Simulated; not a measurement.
Y2COS MXene monolayer: electronic bands.

Level of theory: plane-wave DFT, PBE-D3(BJ), built-in PAW. Settings: cutoff 420 eV, 18×18×1 k-mesh, smearing width 0.02585 eV, 1 layers, stack Y2COS MXene monolayer. The program's warnings: xc potential rough in thin density. The main runs have no spin polarisation; a magnetic state could lie lower and would change these results. Spin-orbit coupling is left out.

The electronic bands at the labelled points (eV, zero at the Fermi level):

| point | band 16 | band 17 | band 18 | band 19 | band 20 | band 21 | band 22 | band 23 |
| --- | --- | --- | --- | --- | --- | --- | --- | --- |
| Γ | -0.78 | -0.78 | -0.05 | 0.93 | 0.93 | 3.87 | 4.18 | 4.20 |
| halfway | -1.61 | -0.79 | -0.76 | 0.20 | 0.33 | 3.17 | 4.60 | 4.81 |
| M | -1.59 | -1.07 | -0.97 | -0.25 | 0.22 | 2.66 | 4.88 | 5.05 |
| halfway | -1.57 | -1.35 | -0.88 | -0.56 | -0.17 | 3.39 | 4.69 | 5.02 |
| K | -1.75 | -1.43 | -1.14 | -0.69 | -0.33 | 3.94 | 4.90 | 5.04 |
| halfway | -1.76 | -0.99 | -0.69 | -0.15 | 0.21 | 3.78 | 3.96 | 4.85 |
| Γ | -0.78 | -0.78 | -0.05 | 0.93 | 0.93 | 3.87 | 4.18 | 4.20 |

Describe the result.

Of the bands kept, 3 cross the Fermi level on this path. An even count of 38 valence electrons could fill 19 bands, but bands overlap in energy here, so the system is a metal.

Measured cost of this study's runs, whether or not they are used above (PBE-D3(BJ), Y2CSO, 5 atoms, cutoff 420 eV), all on 2 threads of Intel Xeon Platinum 8488C (Sapphire Rapids), shared host:

| run | k-mesh | runs | wall time |
| --- | --- | --- | --- |
| cell relaxation | 12×12×1 | 1 | 92 s |
| SCF, bands and DOS | 18×18×1 | 1 | 15 s |
| SCF and bands | 18×18×1 | 2 | 17 to 18 s each |

[Hosts, paths, dates, database ids (printed as entryN), source tags and the programs' standing remarks are cut or masked in the printed files.]

[Maps of the electrostatic potential energy from the program leave out the sawtooth potential of an applied field or a dipole correction, so their vacuum need not be flat; planar profiles and work functions include it.]
